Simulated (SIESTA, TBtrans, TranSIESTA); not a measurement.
# Transport through two Pt(111) faces with their outer planes 3.7 Å apart, part 2 of 5

Wanted: T(E) and the current-voltage curve of two Pt(111) faces with their outer planes 3.7 Å apart. The current runs along the third cell vector; the first and last atoms are layers of the leads.

SIESTA 5.4.2, TranSIESTA 5.4.2 and TBtrans 5.4.2; PBE, numerical atomic orbitals (SZP), PseudoDojo norm-conserving files converted to PSML; Green functions with half-infinite leads (the session's first sound run).

So far. Step 2 (The electrode): SIESTA lists orbital radii in bohr. The longest on the lead's atoms, 6.39 bohr, is 3.38 Å, so two such orbitals overlap up to 6.77 Å; the nearest atoms of layers two apart are 9.31 Å apart. The projectors of the pseudopotentials let the Hamiltonian reach a little farther than the overlap. Step 3 (The junction at zero bias): The open region is not held to a fixed charge; it ends 1.7e-4 electron over neutrality, which is small.

## Step 4: Transmission at zero bias

This step: PBE, numerical atomic orbitals (SZP), PseudoDojo norm-conserving files converted to PSML; open system by non-equilibrium Green functions (TBtrans 5.4.2).

T(E) comes from the Green function of the saved Hamiltonian with both leads attached, energy by energy.

The input, TBT.fdf:

```
TS.Voltage 0 eV
%block TBT.k
  18 0 0 0.0
  0 18 0 0.0
  0 0 1 0.0
%endblock TBT.k
%block TBT.Contour.line
  from -1.02 eV to 1.02 eV
  delta 0.04 eV
  method mid-rule
%endblock TBT.Contour.line
TBT.T.Bulk true
TBT.DOS.Gf true
TBT.T.Eig 0
TBT.Elecs.Eta 0.0001 eV
%include DEV.fdf
```

Launch:

```
> OMP_NUM_THREADS=1 mpirun -n 4 tbtrans TBT.fdf > main.tbt0.out
```

What it wrote:

```text
[set-up: chosen lines alone; mixer, timer, moment and ruler lines and repeats of a warning are left out throughout]
                           *  WELCOME TO TBtrans  *
reinit: Reading from file TBT.fdf
reinit: System Label: DEV
tbt: Number of transport k-points = 164
tbt: Electronic temperature (reference)             =  300.0000 K
tbt: No applied bias
tbt:           >> Electrodes <<
tbt: >> Left
tbt:   Chemical shift                               =    0.000000 eV
tbt:   Electronic temperature                       =  300.000000 K
tbt:   Electrode self-energy imaginary Eta          =  0.1000E-03 eV
tbt: >> Right
tbt:   Chemical shift                               =    0.000000 eV
tbt:   Electronic temperature                       =  300.000000 K
tbt:   Electrode self-energy imaginary Eta          =  0.1000E-03 eV
ts:              >> TBtrans contour <<
 Left principal cell is perfect!
 Right principal cell is perfect!
Region (6): [A]-device
  [ 4 -- 9 ]
  [ 1 -- 3 ]
  [ 4 -- 5 ]
  [ 10 -- 12 ]
  [ 8 -- 9 ]
Region (4): [TRI] device region
tbt: [memory] sum of electrode and sparse: 2.507 MB
tbt: Estimated file size of DEV.TBT.nc: 5.082 MB
[...]
Currents (ensure entire Fermi function window):
Left -> Right, V [V] / I [A]:  0.00000     V /  0.00000     A
Left -> Right, V [V] / P [W]:  0.00000     V /  0.00000     W
```

Wall time 21 s (4 MPI ranks of Arm Neoverse V1, shared host); peak memory 0.17 GiB.

Numbers from this step:

| Item | Value |
| --- | --- |
| transmission at the Fermi level | 0.4233 |
| open channels of the lead | 1.717 |
| conductance | 0.4296 G₀ |
| conductance per area | 4.88e14 S/m² |
| thermopower | 8.488 μV/K |

One spin. The transmission by energy, zero at the Fermi level:

```
energy (eV)  transmission
     -1.000         0.550
     -0.920         0.599
     -0.800         0.542
     -0.720         0.476
     -0.600         0.525
     -0.520         0.602
     -0.440         0.615
     -0.320         0.552
     -0.240         0.562
     -0.160         0.539
     -0.040         0.453
      0.000         0.423
      0.040         0.418
      0.160         0.323
      0.240         0.295
      0.320         0.278
      0.440         0.269
      0.520         0.272
      0.600         0.274
      0.720         0.277
      0.800         0.279
      0.920         0.284
      1.000         0.285
```

At the mean Fermi level; k in fractions of b1, b2. Transmission by k, the first 40 of 164 rows:

```
      k1         k2    weight       t
 -0.4444  -3.24e-18  0.006173  0.3443
 -0.3889  -3.38e-17  0.006173  0.3385
 -0.3333  -8.64e-18  0.006173  0.4774
 -0.2778  -6.44e-18  0.006173  0.5728
 -0.2222  -1.62e-18  0.006173  0.6653
 -0.1667  -4.32e-18  0.006173  0.7736
 -0.1111  -8.09e-19  0.006173   0.914
-0.05556  -4.04e-19  0.006173   1.081
       0          0  0.003086  0.2182
     0.5   8.06e-18  0.003086    0.03
 -0.4444    0.05556  0.006173  0.1504
 -0.3889    0.05556  0.006173   0.531
 -0.3333    0.05556  0.006173  0.3738
 -0.2778    0.05556  0.006173  0.5676
 -0.2222    0.05556  0.006173  0.6762
 -0.1667    0.05556  0.006173  0.6331
 -0.1111    0.05556  0.006173  0.6877
-0.05556    0.05556  0.006173  0.8249
       0    0.05556  0.006173   1.081
 0.05556    0.05556  0.006173   1.081
  0.1111    0.05556  0.006173  0.8249
  0.1667    0.05556  0.006173  0.6877
  0.2222    0.05556  0.006173  0.6331
  0.2778    0.05556  0.006173  0.6762
  0.3333    0.05556  0.006173  0.5676
  0.3889    0.05556  0.006173  0.3738
  0.4444    0.05556  0.006173  0.5311
     0.5    0.05556  0.006173  0.1508
 -0.4444     0.1111  0.006173  0.1058
 -0.3889     0.1111  0.006173  0.3286
 -0.3333     0.1111  0.006173  0.5771
 -0.2778     0.1111  0.006173  0.3259
 -0.2222     0.1111  0.006173  0.4503
 -0.1667     0.1111  0.006173  0.5212
 -0.1111     0.1111  0.006173  0.5821
-0.05556     0.1111  0.006173  0.6877
       0     0.1111  0.006173   0.914
 0.05556     0.1111  0.006173  0.8249
  0.1111     0.1111  0.006173   0.914
  0.1667     0.1111  0.006173  0.6877
```

Mulliken DOS an atom, one spin over height of the atomic layer and energy from the Fermi level.

Values in states/eV, 22 rows by 6 columns, each cell a mean:
```
0.34 0.24 0.18 0.18 0.24 0.34
0.16 0.13 0.14 0.14 0.13 0.16
0.12 0.10 0.12 0.12 0.10 0.12
0.11 0.09 0.12 0.12 0.09 0.11
0.10 0.09 0.12 0.12 0.09 0.10
0.09 0.08 0.12 0.12 0.08 0.09
0.18 0.16 0.25 0.25 0.16 0.18
0.43 0.39 0.50 0.50 0.39 0.43
0.69 0.69 0.64 0.64 0.69 0.69
0.82 0.87 0.78 0.78 0.87 0.82
1.16 1.17 0.95 0.95 1.17 1.16
1.31 1.28 1.16 1.16 1.28 1.31
1.27 1.16 1.10 1.10 1.16 1.27
0.98 0.98 1.05 1.05 0.98 0.98
0.68 0.90 0.96 0.96 0.90 0.68
0.70 0.89 1.08 1.08 0.89 0.70
0.63 0.86 1.06 1.06 0.86 0.63
0.49 0.52 0.88 0.88 0.52 0.49
0.46 0.49 0.80 0.80 0.49 0.46
0.62 0.56 0.91 0.91 0.56 0.62
0.71 0.69 0.95 0.95 0.69 0.71
0.77 0.76 0.95 0.95 0.76 0.77
```
Columns: height of the atomic layer (Å) from 8.02 to 20.9 (not evenly spaced); rows upwards: energy from the Fermi level (eV) from -1 to 1.

One spin. Table of open channels of the lead by energy, zero at the Fermi level:

```
energy (eV)  open channels of the lead
     -1.000                       1.74
     -0.960                       1.81
     -0.880                       1.68
     -0.840                       1.65
     -0.800                       1.57
     -0.720                       1.54
     -0.680                       1.55
     -0.640                       1.59
     -0.560                       1.68
     -0.520                       1.76
     -0.440                       1.89
     -0.400                       1.85
     -0.360                       1.78
     -0.280                       1.98
     -0.240                       2.07
     -0.200                       2.05
     -0.120                       1.93
     -0.080                       1.95
     -0.040                       1.80
      0.000                       1.72
      0.040                       1.75
      0.080                       1.62
      0.120                       1.28
      0.200                       1.10
      0.240                       1.06
      0.280                       1.01
      0.360                      0.750
      0.400                      0.749
      0.440                      0.583
      0.520                      0.583
      0.560                      0.583
      0.640                      0.620
      0.680                      0.620
      0.720                      0.620
      0.800                      0.657
      0.840                      0.694
      0.880                      0.694
      0.960                      0.768
      1.000                      0.805
```

One spin; device region. Table of density of states, device by energy, zero at the Fermi level; read off at these points:

energy (eV), density of states, device (states/eV) and a bar:
```
   -1.000       5.03 ###################
   -0.920       4.90 ##################
   -0.800       4.16 ###############
   -0.720       3.55 ############
   -0.600       3.82 ##############
   -0.520       4.74 #################
   -0.480       5.88 ######################
   -0.440       5.84 ######################
   -0.320       5.13 ###################
   -0.240       5.98 #######################
   -0.160       7.14 ###########################
   -0.040       7.74 ##############################
    0.000       6.96 ###########################
    0.040       6.69 ##########################
    0.160       4.44 ################
    0.240       3.96 ##############
    0.320       2.91 ##########
    0.440       0.96 ##
    0.520       0.58 
    0.600       0.61 
    0.720       0.64 
    0.800       0.69 
    0.920       0.93 #
    1.000       1.90 ######
```

The conductance is 0.430 G0. By hand: With G0 = 2e²/h = 77.48 µS, G = 0.430 × 77.48 µS = 33.3 µS, a resistance of 30.0 kΩ a cell. Mott's formula S = −(π²k²T/3e) d ln T/dE has the factor 7.33 µV/K × eV at 300 K; T(−0.05 eV) = 0.4572 and T(+0.05 eV) = 0.4108 give a slope of -1.07 per eV and S ≈ 7.84 µV/K, against 8.49 from the full integral. Per area that is a resistance of 0.00205 Ω µm², or 1.55 fΩ m² once the contact resistance of the lead's 1.748 channels (thermal mean) is taken off.

(Continued in part 3 of 5.)

[Logs are printed without paths, hosts, clocks, repeated set-up lines and the standing remarks that a program may print on its own settings, such as how far it seeks lower states.]

[Hosts, paths, dates, database ids (printed as entryN), source tags and the programs' standing remarks are cut or masked in the printed files.]

[The hand estimate by Mott's formula is printed only where it lies within 25 % of the full integral.]
